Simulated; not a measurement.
**Gap series from Pt(110) / 4.0 Å vacuum / Pt(110)**

The current across several gaps between the same faces, first Pt(110) / 4.0 Å vacuum / Pt(110).

Main program and level: unnamed code; plane-wave DFT, PBE, PAW files; density and current solved under bias between two reservoirs (Landauer), atoms on ideal sites; PAW set soft_1.

## (1) The starting structure

The cell holds 34 atoms: 34 Pt. Cell: a = 2.773 Å, b = 3.922 Å, c = 62.370 Å, α = 90.0°, β = 90.0°, γ = 90.0°. It derives from Pt. Regions: left lead, 17 atoms (17 Pt); right lead, 17 atoms (17 Pt). Vacuum lies along c.

## (2) The sweep at 4.0 Å

The density is solved on a 7×5 mesh with one point along the slab's normal, since vacuum closes the cell; the transmission takes a finer 16×12 mesh, because tunnelling weighs small parts of the zone. The current is taken at 300 K, and the energy step of 0.036 eV resolves that Fermi function; the density is filled with the wider smearing of 0.1 eV, which the coarser mesh needs. The outer part of each lead acts as a reservoir.

h

File input.yaml:

```yaml
crystal:
  lattice:
    - [2.7731313745, 0.0, 0.0]
    - [0.0, 3.9218, 0.0]
    - [0.0, 0.0, 62.3701019913]
  atoms:
    - { symbol: Pt, position: [0.0, 0.0, 0.112233262] }
    - { symbol: Pt, position: [0.5, 0.5, 0.1344645178] }
    - { symbol: Pt, position: [0.0, 0.0, 0.1566957735] }
    - { symbol: Pt, position: [0.5, 0.5, 0.1789270292] }
    - { symbol: Pt, position: [0.0, 0.0, 0.201158285] }
    - { symbol: Pt, position: [0.5, 0.5, 0.2233895407] }
    - { symbol: Pt, position: [0.0, 0.0, 0.2456207964] }
    - { symbol: Pt, position: [0.5, 0.5, 0.2678520521] }
    - { symbol: Pt, position: [0.0, 0.0, 0.2900833079] }
    - { symbol: Pt, position: [0.5, 0.5, 0.3123145636] }
    - { symbol: Pt, position: [0.0, 0.0, 0.3345458193] }
    - { symbol: Pt, position: [0.5, 0.5, 0.3567770751] }
    - { symbol: Pt, position: [0.0, 0.0, 0.3790083308] }
    - { symbol: Pt, position: [0.5, 0.5, 0.4012395865] }
    - { symbol: Pt, position: [0.0, 0.0, 0.4234708422] }
    - { symbol: Pt, position: [0.5, 0.5, 0.445702098] }
    - { symbol: Pt, position: [0.0, 0.0, 0.4679333537] }
    - { symbol: Pt, position: [0.0, 0.0, 0.5320666463] }
    - { symbol: Pt, position: [0.5, 0.5, 0.554297902] }
    - { symbol: Pt, position: [0.0, 0.0, 0.5765291578] }
    - { symbol: Pt, position: [0.5, 0.5, 0.5987604135] }
    - { symbol: Pt, position: [0.0, 0.0, 0.6209916692] }
    - { symbol: Pt, position: [0.5, 0.5, 0.6432229249] }
    - { symbol: Pt, position: [0.0, 0.0, 0.6654541807] }
    - { symbol: Pt, position: [0.5, 0.5, 0.6876854364] }
    - { symbol: Pt, position: [0.0, 0.0, 0.7099166921] }
    - { symbol: Pt, position: [0.5, 0.5, 0.7321479479] }
    - { symbol: Pt, position: [0.0, 0.0, 0.7543792036] }
    - { symbol: Pt, position: [0.5, 0.5, 0.7766104593] }
    - { symbol: Pt, position: [0.0, 0.0, 0.798841715] }
    - { symbol: Pt, position: [0.5, 0.5, 0.8210729708] }
    - { symbol: Pt, position: [0.0, 0.0, 0.8433042265] }
    - { symbol: Pt, position: [0.5, 0.5, 0.8655354822] }
    - { symbol: Pt, position: [0.0, 0.0, 0.887766738] }
kpoints:
  mp_grid: { grid: [7, 5, 1] }
hamiltonian:
  xc: pbe
  pseudopotentials: { kind: paw, paw: { folder: soft_1 } }
scf:
  occupations: { method: fermi_dirac, width: 0.1 }
  max_iter: 80
output:
  current_voltage:
    leads: [[7, 9], [24, 26]]
    bias: [0.4, 0.8]
    kmesh: [16, 12]
    de: 0.036
    electrode_ends: [16, 17]
  write_potential: true
  write_density: true
  volumetric_format: npy
  elf: true
```

The run is started by

```bash
$ dft run input.yaml --threads 4 --pin off --max-ram 15360MiB --backend cpu --events-out ev --progress --plain --runs-dir out
```

Numbers of over 12 decimals in the logs are rounded to 6 here.

What it wrote:

```text
Engine: dft, aarch64-unknown-linux-gnu
Pseudopotentials: kind: paw
Pseudopotential: Pt, paw, valence charge 18, recommended cutoff 420 eV (normal), soft_1/Pt.paw
Functional definition: PBE
  parameter kappa = 0.804
  parameter beta = 0.066725
  exchange = pbe_x(kappa = kappa, mu = beta*pi^2/3)
  correlation = pbe_c(beta = beta)
Crystal: 34 atoms, lattice volume = 678.316 Å³
Basis set: ecut = 420 eV, 13253 PW (Γ)
Bands: 368, of which v1, the nominal top of the filled ones, is band 306 counted from 1 (305 counted from 0)
Symmetry: 8 space group operations
Space group: Pmmm (ITA 47), of the structure as read, at distance tolerance 8.8e-5 Å
k-points: 12 of 35
Non-local potential: Pt, projectors of the file, l = 0: 3, l = 1: 2, l = 2: 2, l = 3: 1
PAW form: soft (Blöchl's): semilocal exchange-correlation on the pseudo side does not see the compensation charge
PAW one-centre angular grid: Pt, 590 points (default); XC on 64 Gauss nodes
Initial density: superposition of atomic densities (neutral atoms: chi_scale 0, normalization atom)
Initial wavefunctions: pseudopotential atomic-orbital guess
Functional: x = pbe(κ = 0.804, μ = 0.219515), c = pbe(β = 0.066725)
SCF iter   1: F=—  HF=-425846.921646 eV  |F-HF|=—  |Δ(HF+E_count)|=         —  Δρ=7.70e-2  dr2=9.17e1  ethr=3.10e-3  ⟨swp⟩=6.2  Hψ=16388  notcnv=0  defer=172
preconditioner: auto → LDOS  [metal: Δε(μ)=0.002 eV  Ē_g=8.067 eV  σ=0.100 eV  W_gap=0.00  n_scr=196 (ndim 8)  ℏωp=26.3 eV  f_vac=0.215  D(μ)=58.23/eV (n_scr^D=688)  β→1.0]
SCF iter   2: F=—  HF=-425844.767981 eV  |F-HF|=—  |Δ(HF+E_count)|=    2.15e0  Δρ=6.45e-2  dr2=2.84e1  ethr=3.10e-3  ⟨swp⟩=3.0  Hψ=11006  notcnv=0  defer=368
SCF iter   3: F=—  HF=-425835.774007 eV  |F-HF|=—  |Δ(HF+E_count)|=    8.99e0  Δρ=1.28e-2  dr2=3.15e0  ethr=3.10e-3  ⟨swp⟩=2.0  Hψ=8223  notcnv=0  defer=404
SCF iter   4: F=—  HF=-425835.432512 eV  |F-HF|=—  |Δ(HF+E_count)|=   3.41e-1  Δρ=2.69e-3  dr2=2.63e-1  ethr=5.15e-4  ⟨swp⟩=2.2  Hψ=6978  notcnv=0  defer=404
SCF iter   5: F=—  HF=-425835.413426 eV  |F-HF|=—  |Δ(HF+E_count)|=   1.91e-2  Δρ=1.55e-3  dr2=5.90e-2  ethr=4.30e-5  ⟨swp⟩=2.1  Hψ=6033  notcnv=0  defer=404
SCF iter   6: F=—  HF=-425835.411992 eV  |F-HF|=—  |Δ(HF+E_count)|=   1.43e-3  Δρ=6.97e-4  dr2=1.59e-2  ethr=9.65e-6  ⟨swp⟩=2.0  Hψ=5764  notcnv=0  defer=404
SCF iter   7: F=—  HF=-425835.410783 eV  |F-HF|=—  |Δ(HF+E_count)|=   1.21e-3  Δρ=3.29e-4  dr2=2.27e-3  ethr=2.59e-6  ⟨swp⟩=2.0  Hψ=5696  notcnv=0  defer=404
SCF iter   8: F=—  HF=-425835.410625 eV  |F-HF|=—  |Δ(HF+E_count)|=   1.58e-4  Δρ=9.67e-5  dr2=2.33e-4  ethr=3.71e-7  ⟨swp⟩=2.0  Hψ=6011  notcnv=0  defer=404
SCF iter   9: F=—  HF=-425835.410664 eV  |F-HF|=—  |Δ(HF+E_count)|=   3.88e-5  Δρ=4.89e-5  dr2=6.36e-5  ethr=3.81e-8  ⟨swp⟩=1.6  Hψ=5037  notcnv=0  defer=404
SCF iter  10: F=—  HF=-425835.409866 eV  |F-HF|=—  |Δ(HF+E_count)|=   7.98e-4  Δρ=1.69e-5  dr2=6.59e-6  ethr=1.04e-8  ⟨swp⟩=1.4  Hψ=4718  notcnv=0  defer=404
SCF iter  11: F=—  HF=-425835.409866 eV  |F-HF|=—  |Δ(HF+E_count)|=   5.83e-8  Δρ=5.11e-6  dr2=4.79e-7  ethr=1.08e-9  ⟨swp⟩=2.0  Hψ=5325  notcnv=0  defer=404
SCF iter  12: F=—  HF=-425835.409866 eV  |F-HF|=—  |Δ(HF+E_count)|=   3.15e-8  Δρ=1.95e-6  dr2=1.48e-7  ethr=1.63e-11  ⟨swp⟩=12.8  Hψ=18616  notcnv=0
SCF iter  13: F=-425835.409866 eV  HF=-425835.409866 eV  |F-HF|=2.26e-8  |Δ(HF+E_count)|=  4.07e-10  Δρ=1.15e-6  dr2=2.55e-8  ethr=1.63e-11  ⟨swp⟩=3.8  Hψ=9599  notcnv=0
SCF 1 converged in 13 iterations: F = -425835.409866 eV  dr2 = 2.55e-8
  greatest PAW one-centre occupation: 1.000 electrons in one spin orbital (limit 2), on the Pt atom at site 26 (counted from 0), in its partial waves of l = 0
bias +0 V, iteration  1: dr2 3.94e-1 eV, mean Fermi level 16.3635 eV
bias +0 V, iteration  2: dr2 8.89e-3 eV, mean Fermi level 16.3616 eV
bias +0 V, iteration  3: dr2 4.61e-3 eV, mean Fermi level 16.3644 eV
bias +0 V, iteration  4: dr2 4.76e-4 eV, mean Fermi level 16.3643 eV
bias +0 V, iteration  5: dr2 1.11e-4 eV, mean Fermi level 16.3650 eV
bias +0 V, iteration  6: dr2 1.32e-5 eV, mean Fermi level 16.3648 eV
bias +0 V, iteration  7: dr2 3.73e-6 eV, mean Fermi level 16.3649 eV
bias +0 V, iteration  8: dr2 4.34e-7 eV, mean Fermi level 16.3648 eV
bias +0 V, iteration  9: dr2 6.10e-8 eV, mean Fermi level 16.3648 eV
bias +0.4 V, iteration  1: dr2 1.56e3 eV, mean Fermi level 16.3881 eV
bias +0.4 V, iteration  2: dr2 2.87e2 eV, mean Fermi level 16.3707 eV
bias +0.4 V, iteration  3: dr2 1.72e0 eV, mean Fermi level 16.3640 eV
bias +0.4 V, iteration  4: dr2 1.15e-1 eV, mean Fermi level 16.3658 eV
bias +0.4 V, iteration  5: dr2 4.18e-3 eV, mean Fermi level 16.3657 eV
bias +0.4 V, iteration  6: dr2 1.25e-3 eV, mean Fermi level 16.3656 eV
bias +0.4 V, iteration  7: dr2 3.58e-4 eV, mean Fermi level 16.3653 eV
bias +0.4 V, iteration  8: dr2 1.58e-5 eV, mean Fermi level 16.3655 eV
bias +0.4 V, iteration  9: dr2 2.47e-6 eV, mean Fermi level 16.3654 eV
bias +0.4 V, iteration 10: dr2 7.00e-7 eV, mean Fermi level 16.3654 eV
bias +0.4 V, iteration 11: dr2 1.61e-7 eV, mean Fermi level 16.3654 eV
bias +0.4 V, iteration 12: dr2 3.04e-8 eV, mean Fermi level 16.3654 eV
bias +0.8 V, iteration  1: dr2 2.14e0 eV, mean Fermi level 16.3682 eV
bias +0.8 V, iteration  2: dr2 3.24e-1 eV, mean Fermi level 16.3670 eV
bias +0.8 V, iteration  3: dr2 8.59e-2 eV, mean Fermi level 16.3676 eV
bias +0.8 V, iteration  4: dr2 9.43e-3 eV, mean Fermi level 16.3679 eV
bias +0.8 V, iteration  5: dr2 1.86e-3 eV, mean Fermi level 16.3677 eV
bias +0.8 V, iteration  6: dr2 2.75e-4 eV, mean Fermi level 16.3679 eV
bias +0.8 V, iteration  7: dr2 3.71e-5 eV, mean Fermi level 16.3679 eV
bias +0.8 V, iteration  8: dr2 6.34e-6 eV, mean Fermi level 16.3679 eV
bias +0.8 V, iteration  9: dr2 2.58e-6 eV, mean Fermi level 16.3679 eV
bias +0.8 V, iteration 10: dr2 1.20e-7 eV, mean Fermi level 16.3679 eV
bias +0.8 V, iteration 11: dr2 2.28e-8 eV, mean Fermi level 16.3679 eV
transmission: 262 of 2583 steps passed
transmission: 520 of 2583 steps passed
[...]
transmission: 2646 of 2646 steps passed
WARN: The output density's exchange-correlation potential varies sharply where the density is thin. Do not read a vacuum level from v_tot or v_xc, or from such a field of the output density. On a cell that repeats whose density bears no net charge and no dipole along the vacuum's axis use v_es (v_loc + v_h of the components); under efield.dipole_correction with no amplitude use v_es + v_field, which holds any externa [...]
SCF converged after 13 iterations
Free energy (F): -425835.409866 eV
Harris-Foulkes:  -425835.409866 eV  (|F-HF|=2.26e-8)
Internal energy: -425833.459324 eV  (E = F + TS)
E sigma→0 (E₀):  -425834.434595 eV
Entropy (-TS):   -1.950542 eV (-57.369 meV/atom)
Fermi energy:    16.357950 eV
--- Per-component energies (eV) ---
  E_band       = -8601.317691
  E_kinetic    = 20299.171154
  E_local      = -1157639.467230  (includes V_loc(G=0)·N_el)
  E_nonlocal   = 6933.048470
  E_hartree    = 570912.742661
  E_xc         = -7896.333097
  E_vxc        = -9222.918531  (∫ρ·V_xc dr)
  E_paw        = -322452.178431  (= ΣΔE_a)
  E_vpaw       = -10796.642425  (= ΣTr[D̂ρ^β])
  E_aug_tail   = 0.038902  (compensation charges beyond the density's cutoff)
  E_ewald      = 464009.518247
  E_smearing   = -1.950542  (= −TS)
  E_closure    = 0.000000  (closes the sum)
  Σ components = -425835.409866   (vs F -425835.409866, Δ=0.00e0)
--- Band table (eV; the first three rows and the last of 12) ---
  k-point 0: bands = [... 302 lower, 15.9644, 16.2010, 16.2073, 16.2097, 16.2100, 16.2372, 16.3192, 16.3218, ... 58 higher]
  k-point 1: bands = [... 302 lower, 15.9867, 16.1257, 16.1295, 16.1301, 16.1479, 16.1531, 16.3496, 16.3503, ... 58 higher]
  k-point 2: bands = [... 302 lower, 15.9099, 15.9307, 16.0578, 16.0585, 16.0669, 16.0712, 16.0988, 16.1636, ... 58 higher]
  k-point 11: bands = [... 302 lower, 16.4122, 16.4855, 16.5762, 16.5764, 16.5897, 16.6228, 16.8382, 16.8684, ... 58 higher]
--- Current–voltage curve ---
  leads      : [7, 9] from 7.00 to 29.19 and [24, 26] from 33.19 to 55.37 Å, reservoirs outside 21.12 and 41.25
  electrodes : end at 29.19 and 33.19 Å
  density    : 383 bands, filled at a thermal energy of 1.000e-1 eV; current at 300 K
  bias (V)   current (A)   every other point   every other energy   edges, levels   drop (V)   electrons moved   misfit (meV)   iterations
        +0      0.0000e0            0.0000e0             0.0000e0        0.0000e0     +0.000            0.00e0           62.8   9
      +0.4     1.3943e-5           1.3613e-5            1.3917e-5       3.4036e-7     +0.357           7.88e-3           64.7   12
      +0.8     2.3612e-5           2.3416e-5            2.3602e-5       4.5227e-7     +0.740           1.68e-2           65.1   11
  At 0 V the conductance is 4.8863e-5 S, 4.4929e14 S/m².
```

It took 38 min on 4 threads of Arm Neoverse V2, shared host; peak memory 8 GiB.

Numbers from this step:

| Item | Value |
| --- | --- |
| free energy | -425835.4099 eV |
| energy at zero smearing | -425834.4346 eV |
| Fermi energy | 16.36 eV |
| conductance at 0 V | 4.49e14 S/m² |
| conductance at 0 V per cell | 0.6306 G₀ |
| current at 0.4 V | 1.39e-5 A |
| voltage drop at 0.4 V | 0.3574 V |
| current at 0.8 V | 2.36e-5 A |
| voltage drop at 0.8 V | 0.7397 V |
| cell area | 10.88 Å² |
| I/V at the lowest positive bias, per cell | 0.4499 G₀ |

Cell area 10.876 Å². Table of current through one cell, I by bias:

```tsv
bias (V)	current through one cell, I (μA)
0.000	0
0.400	13.9
0.800	23.6
```

Curves for up to five of the biases; the window between the two Fermi levels is ±V/2. Transmission per spin, zone mean against energy, zero at the mean Fermi level; read off at these points:

```tsv
energy (eV)	0 V	0.4 V	0.8 V
-0.684	-	-	0.428
-0.612	-	-	0.446
-0.540	-	-	0.467
-0.504	-	-	0.452
-0.432	-	0.594	0.462
-0.360	-	0.585	0.437
-0.288	0.702	0.550	0.395
-0.252	0.737	0.551	0.396
-0.216	0.719	0.573	0.383
-0.180	0.722	0.568	0.382
-0.108	0.718	0.488	0.380
-0.036	0.666	0.474	0.371
0.000	0.657	0.434	0.375
0.036	0.570	0.428	0.374
0.108	0.478	0.400	0.371
0.180	0.438	0.339	0.382
0.216	0.430	0.319	0.378
0.288	0.414	0.305	0.363
0.360	-	0.291	0.349
0.432	-	0.299	0.296
0.504	-	-	0.309
0.540	-	-	0.297
0.612	-	-	0.305
0.684	-	-	0.311
```

The open channels of the leads at 0 V, zone mean by energy, zero at the Fermi level:

```tsv
energy (eV)	channels left	channels right
-0.288	3.29	3.29
-0.252	3.27	3.27
-0.216	3.38	3.38
-0.180	3.36	3.36
-0.144	3.41	3.41
-0.108	3.14	3.14
-0.072	3.12	3.12
-0.036	3.02	3.02
0.000	3.04	3.04
0.036	2.80	2.80
0.072	2.57	2.57
0.108	2.34	2.34
0.144	2.18	2.18
0.180	1.98	1.98
0.216	1.95	1.95
0.252	1.94	1.94
0.288	1.84	1.84
```

Table of Hartree potential energy less that at 0 V, planar mean by z:

```tsv
z (Å)	0.4 V (eV)	0.8 V (eV)
2.5	0.0895	0.180
5.0	0.175	0.352
7.5	0.200	0.402
10.0	0.200	0.402
12.5	0.198	0.398
15.0	0.194	0.391
17.5	0.187	0.380
20.0	0.178	0.371
22.5	0.182	0.373
25.0	0.176	0.369
27.5	0.176	0.357
30.0	0.130	0.258
32.5	-0.150	-0.320
35.0	-0.174	-0.361
37.5	-0.177	-0.368
40.0	-0.181	-0.372
42.5	-0.181	-0.371
45.0	-0.186	-0.376
47.5	-0.193	-0.385
50.0	-0.197	-0.392
52.5	-0.199	-0.396
55.0	-0.199	-0.396
57.5	-0.169	-0.338
60.0	-0.0829	-0.166
```

Electrostatic potential energy in the ca plane at fractional y = 0.000, with atoms of Pt within 0.2 Å of it. With pseudopotentials it is smooth inside the atoms' cores, unlike the true potential.

Ten even steps from '0' (-57 eV) to '9' (22 eV), each cell a mean:
```
00489720016986100379840014897200269999999999
23699853248997423689963247998532589999999999
77899987789999877899987778999877899999999999
99999999999999999999999999999999999999999999
88999998889999888999998889999988999999999999
45799974468998644799975458999744689999999999
01589841026996201489851025897311379999999999
00389720015885100279830004896200169999999999
```
Columns run along c (16.0 Å, from fractional 0.71 to 0.97 of the cell; values clipped at the 3rd and 97th percentile), rows up along a (2.8 Å). Atoms in or near the plane, at fractional coordinates: Pt at (0.75, 0.00), Pt at (0.80, 0.00), Pt at (0.84, 0.00), Pt at (0.89, 0.00).

ELF in the ca plane at fractional y = 0.000, with atoms of Pt within 0.2 Å of it. It is the smooth field of the valence electrons, not physical close to the nuclei.

Values, 5 rows by 16 columns, each cell a mean:
```
0.55 0.28 0.52 0.50 0.28 0.56 0.43 0.35 0.58 0.35 0.42 0.57 0.29 0.07 0.01 0.00
0.35 0.19 0.32 0.31 0.19 0.35 0.27 0.22 0.37 0.22 0.25 0.37 0.24 0.06 0.01 0.00
0.26 0.15 0.24 0.24 0.15 0.26 0.21 0.17 0.27 0.17 0.19 0.30 0.22 0.05 0.00 0.00
0.44 0.22 0.40 0.39 0.23 0.45 0.33 0.27 0.47 0.27 0.31 0.46 0.26 0.06 0.01 0.00
0.57 0.29 0.53 0.52 0.30 0.57 0.44 0.37 0.59 0.37 0.44 0.58 0.29 0.07 0.01 0.00
```
Columns run along c (16.0 Å, from fractional 0.71 to 0.97 of the cell), rows up along a (2.8 Å). Atoms in or near the plane, at fractional coordinates: Pt at (0.75, 0.00), Pt at (0.80, 0.00), Pt at (0.84, 0.00), Pt at (0.89, 0.00).

Valence density in the ca plane at fractional y = 0.000, with atoms of Pt within 0.2 Å of it. It is the smooth field of the valence electrons, not physical close to the nuclei.

Values in units of 1e0 e/Å³, 5 rows by 16 columns, each cell a mean:
```
6.1 0.5 4.9 4.4 0.6 6.5 2.7 1.1 7.3 1.3 2.4 6.7 0.5 0.0 0.0 0.0
1.1 0.2 0.9 0.9 0.2 1.2 0.6 0.3 1.3 0.4 0.5 1.2 0.2 0.0 0.0 0.0
0.4 0.2 0.4 0.3 0.2 0.4 0.3 0.2 0.4 0.2 0.2 0.4 0.1 0.0 0.0 0.0
2.4 0.3 1.9 1.8 0.3 2.6 1.1 0.5 2.9 0.6 1.0 2.6 0.2 0.0 0.0 0.0
7.8 0.6 6.2 5.6 0.7 8.2 3.5 1.5 9.1 1.7 3.1 8.5 0.6 0.0 0.0 0.0
```
Columns run along c (16.0 Å, from fractional 0.71 to 0.97 of the cell), rows up along a (2.8 Å). Atoms in or near the plane, at fractional coordinates: Pt at (0.75, 0.00), Pt at (0.80, 0.00), Pt at (0.84, 0.00), Pt at (0.89, 0.00).

I/V at 0.4 V is 0.4499 G0 per cell. The conductance at 0 V is 1.4 times that: the 0 V transmission averaged over ±0.2 eV is 0.60; the step from there to 0.45 is the change of the transmission under bias.

By hand: at 0.8 V the transmission averages 0.381 per spin between −V/2 and V/2, so I ≈ G0 T V = 7.748×10⁻⁵ S × 0.381 × 0.8 V = 2.4e-5 A, against 2.4e-5 A from the program's sum.

(Continued in part 2 of 2.)

[Logs are printed without paths, hosts, clocks, repeated set-up lines and the standing remarks that a program may print on its own settings, such as how far it seeks lower states.]

[Hosts, paths, dates, database ids (printed as entryN), source tags and the programs' standing remarks are cut or masked in the printed files.]
